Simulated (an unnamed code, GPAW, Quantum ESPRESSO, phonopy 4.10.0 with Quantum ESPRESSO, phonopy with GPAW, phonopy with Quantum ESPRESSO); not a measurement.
# NaAl (Pm-3m): frozen phonons in the unit cell, part 2 of 2

Is this structure of NaAl (Pm-3m) stable at the zone centre, and do the programs agree?

unnamed code; DFT PBEsol, scalar-relativistic, plane waves, PAW (first level; the others are named where they enter).

So far. Step 5 (Tight relaxation): The pressure is down to 1.1e-4 GPa, small enough for phonons. Step 6 (Linear response in the unnamed code): The lowest optical mode at Γ lies at 226 cm⁻¹.

The structure was built from a prototype and need not be the compound's stable phase.

## (7) The level's own cell, Quantum ESPRESSO PBEsol

A level has its own equilibrium cell, which is sought here. Plane waves with GBRV ultrasoft potentials: the basis doesn't move with the atoms and converges with the cutoff.

This step: DFT PBEsol, plane waves, GBRV ultrasoft pseudopotentials (Quantum ESPRESSO 7.5).

File relax.py:

```python
import os
import numpy as np
from ase.io import read, write
from ase.calculators.espresso import Espresso, EspressoProfile
from ase.constraints import FixSymmetry
from ase.optimize import BFGS
from ase.filters import FrechetCellFilter

def calculator(label):
    return Espresso(profile=EspressoProfile(command='mpirun -n 2 pw.x -nk 2', pseudo_dir=os.path.abspath('pseudo')), directory=label,
                    pseudopotentials={'Al': 'Al.upf', 'Na': 'Na.upf'}, kpts=(10, 10, 10),
                    input_data=dict(ecutwfc=45.0, ecutrho=270.0, occupations='smearing', smearing='fd', degauss=0.00735, conv_thr=1e-10,
                                    mixing_beta=0.7, electron_maxstep=200, tprnfor=True, tstress=True))

atoms = read('POSCAR')
atoms.set_constraint(FixSymmetry(atoms, symprec=1e-3))
atoms.calc = calculator('relax')
opt = BFGS(FrechetCellFilter(atoms), trajectory='relax.traj')
if not opt.run(fmax=0.002, steps=80):
    raise RuntimeError('relaxation not converged')
print('cell', atoms.cell.cellpar().round(4), 'volume per atom', round(atoms.get_volume() / len(atoms), 4))
```

File POSCAR:

```
Al Na
 1.0000000000000000
     3.5654785339050918    0.0000000000000000    0.0000000000000000
     0.0000000000000000    3.5654785339050918    0.0000000000000000
     0.0000000000000000    0.0000000000000000    3.5654785339050918
 Al  Na 
   1   1
Direct
  0.0000000000000000 -0.0000000000000000 -0.0000000000000000
  0.5000000000000000  0.5000000000000000  0.5000000000000000
```

On the command line:

```sh
python relax.py
```

Log:

```text
[clock times left out]
Step          Energy          fmax
BFGS:    0    -1384.752601        0.006825
BFGS:    1    -1384.752603        0.006264
BFGS:    2    -1384.752623        0.000125
cell [ 3.5676  3.5676  3.5676 90.     90.     90.    ] volume per atom 22.7037
```

Little changed from the start: no atom moved by 0.005 Å and no cell edge by 0.1 %.

Numbers from this step:

* volume per atom: 22.70 Å³

Its volume is 0.2 % above that of the first level.

## (8) Forces on displaced atoms, Quantum ESPRESSO PBEsol (own cell)

At the zone centre all cells move alike, so single atoms of the unit cell are moved, by 0.02 Å along the few directions that symmetry leaves unlike.

File forces.py:

```python
import os
import numpy as np
from ase.io import read, write
from ase.calculators.espresso import Espresso, EspressoProfile
from glob import glob

def calculator(label):
    return Espresso(profile=EspressoProfile(command='mpirun -n 2 pw.x -nk 2', pseudo_dir=os.path.abspath('pseudo')), directory=label,
                    pseudopotentials={'Al': 'Al.upf', 'Na': 'Na.upf'}, kpts=(10, 10, 10),
                    input_data=dict(ecutwfc=45.0, ecutrho=270.0, occupations='smearing', smearing='fd', degauss=0.00735, conv_thr=1e-10,
                                    mixing_beta=0.7, electron_maxstep=200, tprnfor=True, tstress=False))

forces = []
for name in sorted(glob('POSCAR-*')):
    atoms = read(name, format='vasp')
    atoms.calc = calculator(name.replace('POSCAR', 'disp'))
    forces.append(atoms.get_forces())
    print(name, 'energy', round(atoms.get_potential_energy(), 6), 'eV  largest force', round(float(abs(forces[-1]).max()), 5), 'eV/A', flush=True)
np.save('forces.npy', np.array(forces))
```

File POSCAR:

```
Al Na
 1.0000000000000000
     3.5675942000000007    0.0000000000000000    0.0000000000000000
     0.0000000000000000    3.5675942000000007    0.0000000000000000
     0.0000000000000000    0.0000000000000000    3.5675942000000007
 Al  Na 
   1   1
Direct
  0.0000000000000000  0.0000000000000000  0.0000000000000000
  0.5000000000000000  0.5000000000000000  0.5000000000000000
```

File displace.py:

```python
import phonopy
from phonopy.interface.calculator import read_crystal_structure, write_supercells_with_displacements

cell, info = read_crystal_structure('POSCAR', interface_mode='vasp')
ph = phonopy.Phonopy(cell, supercell_matrix=[1, 1, 1], primitive_matrix='P')
ph.generate_displacements(distance=0.02)
write_supercells_with_displacements('vasp', ph.supercell, ph.supercells_with_displacements)
ph.save('phonopy_disp.yaml')
print(len(ph.supercells_with_displacements), 'displaced supercells of', len(ph.supercell), 'atoms')
```

On the command line:

```sh
python displace.py
python forces.py
```

Log:

```text
POSCAR-001 energy -1384.752159 eV  largest force 0.04634 eV/A
POSCAR-002 energy -1384.75216 eV  largest force 0.0463 eV/A
```

The largest force component is 0.046 eV/Å.

## (9) Force constants by phonopy, Quantum ESPRESSO PBEsol (own cell)

Forces over shifts give the constants, symmetry fills in the rest, and the drift of the forces is removed so that the acoustic modes vanish at Γ.

File phonons.py:

```python
import numpy as np
import phonopy

ph = phonopy.load('phonopy_disp.yaml', produce_fc=False, is_nac=False)
f = np.load('forces.npy')
ph.forces = f - f.mean(axis=1, keepdims=True)
ph.produce_force_constants()
ph.symmetrize_force_constants()
ph.run_qpoints([[0, 0, 0]])
print('THz', np.round(ph.qpoints.frequencies[0], 3))
ph.set_irreps([0, 0, 0], degeneracy_tolerance=0.05)
ph.show_irreps()
```

On the command line:

```sh
python phonons.py
```

Log:

```text
THz [-0.    -0.     0.     6.753  6.753  6.753]

-------------------------------
  Irreducible representations
-------------------------------
q-point: [0. 0. 0.]
Point group: m-3m
Point group at q-point: m-3m

Original rotation matrices:

     1         2         3         4         5         6
 --------  --------  --------  --------  --------  --------
  1  0  0  -1  0  0   0 -1  0   0  1  0  -1  0  0   1  0  0
  0  1  0   0 -1  0   1  0  0  -1  0  0   0 -1  0   0  1  0
  0  0  1   0  0 -1   0  0  1   0  0 -1   0  0  1   0  0 -1

     7         8         9        10        11        12
 --------  --------  --------  --------  --------  --------
  0  1  0   0 -1  0   1  0  0  -1  0  0   0 -1  0   0  1  0
 -1  0  0   1  0  0   0 -1  0   0  1  0  -1  0  0   1  0  0
  0  0  1   0  0 -1   0  0 -1   0  0  1   0  0 -1   0  0  1

    13        14        15        16        17        18
 --------  --------  --------  --------  --------  --------
 -1  0  0   1  0  0   0  1  0   0 -1  0   0  0  1   0  0 -1
  0  1  0   0 -1  0   1  0  0  -1  0  0   1  0  0  -1  0  0
  0  0 -1   0  0  1   0  0 -1   0  0  1   0  1  0   0 -1  0

    19        20        21        22        23        24
 --------  --------  --------  --------  --------  --------
  0  0  1   0  0 -1   0  0  1   0  0 -1   0  0  1   0  0 -1
  0 -1  0   0  1  0  -1  0  0   1  0  0   0  1  0   0 -1  0
  1  0  0  -1  0  0   0 -1  0   0  1  0  -1  0  0   1  0  0

    25        26        27        28        29        30
 --------  --------  --------  --------  --------  --------
  0  0 -1   0  0  1   0  0 -1   0  0  1   0  0 -1   0  0  1
  1  0  0  -1  0  0   0 -1  0   0  1  0  -1  0  0   1  0  0
  0 -1  0   0  1  0  -1  0  0   1  0  0   0  1  0   0 -1  0

    31        32        33        34        35        36
 --------  --------  --------  --------  --------  --------
  0  0 -1   0  0  1   0  1  0   0 -1  0   1  0  0  -1  0  0
[...]
37        38        39        40        41        42
 --------  --------  --------  --------  --------  --------
[...]
43        44        45        46        47        48
 --------  --------  --------  --------  --------  --------
[...]
Transformation matrix:

 1.000  0.000  0.000
 0.000  1.000  0.000
 0.000  0.000  1.000

Rotation matrices after transformation matrix:

     E         i        C4        S4       C4^2       sgh
 --------  --------  --------  --------  --------  --------
[...]
C4        S4       C4^2       sgh       C2        sgd
 --------  --------  --------  --------  --------  --------
[...]
C4^2       sgh       C2        sgd       C3        S6
 --------  --------  --------  --------  --------  --------
[...]
C2        sgd       C3        S6        C4        S4
 --------  --------  --------  --------  --------  --------
[...]
C3        S6        C2        sgd       C3        S6
 --------  --------  --------  --------  --------  --------
[...]
C4        S4        C3        S6        C4        S4
 --------  --------  --------  --------  --------  --------
[...]
0  1  0   0 -1  0   0  0  1   0  0 -1   0  0  1   0  0 -1
  1  0  0  -1  0  0   1  0  0  -1  0  0   0 -1  0   0  1  0

    C3        S6        C2        sgd       C3        S6
 --------  --------  --------  --------  --------  --------
  0 -1  0   0  1  0  -1  0  0   1  0  0   0 -1  0   0  1  0
  0  0  1   0  0 -1   0  0  1   0  0 -1   0  0 -1   0  0  1
 -1  0  0   1  0  0   0  1  0   0 -1  0   1  0  0  -1  0  0

    C2        sgd       C3        S6        C4        S4
 --------  --------  --------  --------  --------  --------
 -1  0  0   1  0  0   0  1  0   0 -1  0   1  0  0  -1  0  0
  0  0 -1   0  0  1   0  0 -1   0  0  1   0  0 -1   0  0  1
  0 -1  0   0  1  0  -1  0  0   1  0  0   0  1  0   0 -1  0

Character table:

  1 (  -0.000): T1u
    ( 3,   0.0) ( 3, 180.0) ( 1,   0.0) ( 1, 180.0) ( 1, 180.0) ( 1,   0.0)
    ( 1,   0.0) ( 1, 180.0) ( 1, 180.0) ( 1,   0.0) ( 1, 180.0) ( 1,   0.0)
    ( 1, 180.0) ( 1,   0.0) ( 1, 180.0) ( 1,   0.0) ( 0,   0.0) ( 0,   0.0)
    ( 1, 180.0) ( 1,   0.0) ( 0,   0.0) ( 0,   0.0) ( 1,   0.0) ( 1, 180.0)
    ( 0,   0.0) ( 0,   0.0) ( 1, 180.0) ( 1,   0.0) ( 0,   0.0) ( 0,   0.0)
    ( 1,   0.0) ( 1, 180.0) ( 0,   0.0) ( 0,   0.0) ( 1,   0.0) ( 1, 180.0)
    ( 0,   0.0) ( 0,   0.0) ( 1, 180.0) ( 1,   0.0) ( 0,   0.0) ( 0,   0.0)
    ( 1, 180.0) ( 1,   0.0) ( 0,   0.0) ( 0,   0.0) ( 1,   0.0) ( 1, 180.0)

  4 (   6.753): T1u
    ( 3,   0.0) ( 3, 180.0) ( 1,   0.0) ( 1, 180.0) ( 1, 180.0) ( 1,   0.0)
    ( 1,   0.0) ( 1, 180.0) ( 1, 180.0) ( 1,   0.0) ( 1, 180.0) ( 1,   0.0)
    ( 1, 180.0) ( 1,   0.0) ( 1, 180.0) ( 1,   0.0) ( 0,   0.0) ( 0,   0.0)
    ( 1, 180.0) ( 1,   0.0) ( 0,   0.0) ( 0,   0.0) ( 1,   0.0) ( 1, 180.0)
    ( 0,   0.0) ( 0,   0.0) ( 1, 180.0) ( 1,   0.0) ( 0,   0.0) ( 0,   0.0)
    ( 1,   0.0) ( 1, 180.0) ( 0,   0.0) ( 0,   0.0) ( 1,   0.0) ( 1, 180.0)
    ( 0,   0.0) ( 0,   0.0) ( 1, 180.0) ( 1,   0.0) ( 0,   0.0) ( 0,   0.0)
    ( 1, 180.0) ( 1,   0.0) ( 0,   0.0) ( 0,   0.0) ( 1,   0.0) ( 1, 180.0)
```

Numbers from this step:

```
highest optical zone-centre mode (no LO-TO term) : 225.2 cm⁻¹
lowest optical zone-centre mode                  : 225.2 cm⁻¹
```

No LO-TO term; unit eigenvectors of the mass-weighted matrix. Modes at Γ, with each element's share of the kinetic energy:

| mode | frequency (cm⁻¹) | symmetry | Al % | Na % |
| --- | --- | --- | --- | --- |
| 1 | 0.0 | T1u | 54 | 46 |
| 2 | 0.0 | T1u | 54 | 46 |
| 3 | 0.0 | T1u | 54 | 46 |
| 4 | 225.2 | T1u | 46 | 54 |
| 5 | 225.2 | T1u | 46 | 54 |
| 6 | 225.2 | T1u | 46 | 54 |

The highest optical mode goes from 225.7 cm⁻¹ in the first level to 225.2 cm⁻¹, in a cell 0.2 % larger.

## (10) Side by side: unnamed-code PBEsol and Quantum ESPRESSO PBEsol GBRV ultrasoft 45 (own cell)

Modes are matched by rank at each shared wavevector, so modes of unlike symmetry can be paired where their order differs.

Numbers from this step:

```yaml
root_mean_square_difference: 0.41 cm⁻¹
largest_difference: 0.41 cm⁻¹
```

Mode numbers are those of the first run; the acoustic modes at Γ are left out. Frequencies side by side, by row:

| q (reciprocal lattice) | mode | unnamed-code PBEsol (cm⁻¹) | Quantum ESPRESSO PBEsol GBRV ultrasoft 45 (own cell) (cm⁻¹) |
| --- | --- | --- | --- |
| 0 0 0 | 4 | 225.7 | 225.2 |
| 0 0 0 | 5 | 225.7 | 225.2 |
| 0 0 0 | 6 | 225.7 | 225.2 |

The largest difference on the solved modes is 0.41 cm⁻¹, 0.18 % of the first level's highest frequency.

## (11) The ladder

Results are set side by side.

Optical modes at the zone centre, no LO-TO term. Levels:

| level | volume (Å³/atom) | highest (cm⁻¹) | median (cm⁻¹) | lowest optical (cm⁻¹) | imaginary modes | CPU time (s) |
| --- | --- | --- | --- | --- | --- | --- |
| unnamed-code PBEsol | 22.66 | 225.7 | 225.7 | 225.7 | 0 | 11.1 |
| Quantum ESPRESSO PBEsol GBRV ultrasoft 45 (own cell) | 22.7 | 225.2 | 225.2 | 225.2 | 0 | – |

The highest mode spans 225.2 to 225.7 cm⁻¹ over the rows.

## (12) Results

| Property | Result |
| --- | --- |
| space group after relaxation | Pm-3m |
| volume per atom | 22.7 Å³ |
| highest and lowest optical mode, unnamed-code PBEsol | 226 and 226 cm⁻¹ |
| highest and lowest optical mode, Quantum ESPRESSO PBEsol GBRV ultrasoft 45 (own cell) | 225 and 225 cm⁻¹ |
| highest optical zone-centre mode (no LO-TO term) (first level) | 225.7 cm⁻¹ |

What this shows: With unnamed-code PBEsol the optical modes of NaAl at the zone centre lie at 226 cm⁻¹, so it is stable at Γ. Each in its own relaxed cell, Quantum ESPRESSO PBEsol GBRV ultrasoft 45 misses unnamed-code PBEsol by 0.18 % of its highest frequency (root mean square). Where modes are paired by rank, a crossing of modes can hide larger changes than these shares show. Run on this crystal but set aside and not shown: GPAW LDA (its cell was relaxed at a cutoff where Pulay stress shrinks it; it missed the first level by 1.7 % in the root mean square); CP2K PBEsol DZVP-MOLOPT-SR-GTH (Gaussian sets with semicore s-block shells gave wrong forces in tests; it missed the first level by 109 % in the root mean square). No row of the table has an imaginary mode at the zone centre; other wavevectors were not solved. These are harmonic frequencies at zero temperature: anharmonic shifts and linewidths and thermal expansion are left out. In a metal the frequencies hang on the k mesh and the smearing, most of all near Kohn anomalies. The structure is a hypothetical one, built on a prototype.

[Host names and launcher messages were left out of these logs when they were recorded.]

[Logs are printed without paths, hosts, clocks, repeated set-up lines and the standing remarks that a program may print on its own settings, such as how far it seeks lower states.]

[Hosts, paths, dates, database ids (printed as entryN), source tags and the programs' standing remarks are cut or masked in the printed files.]
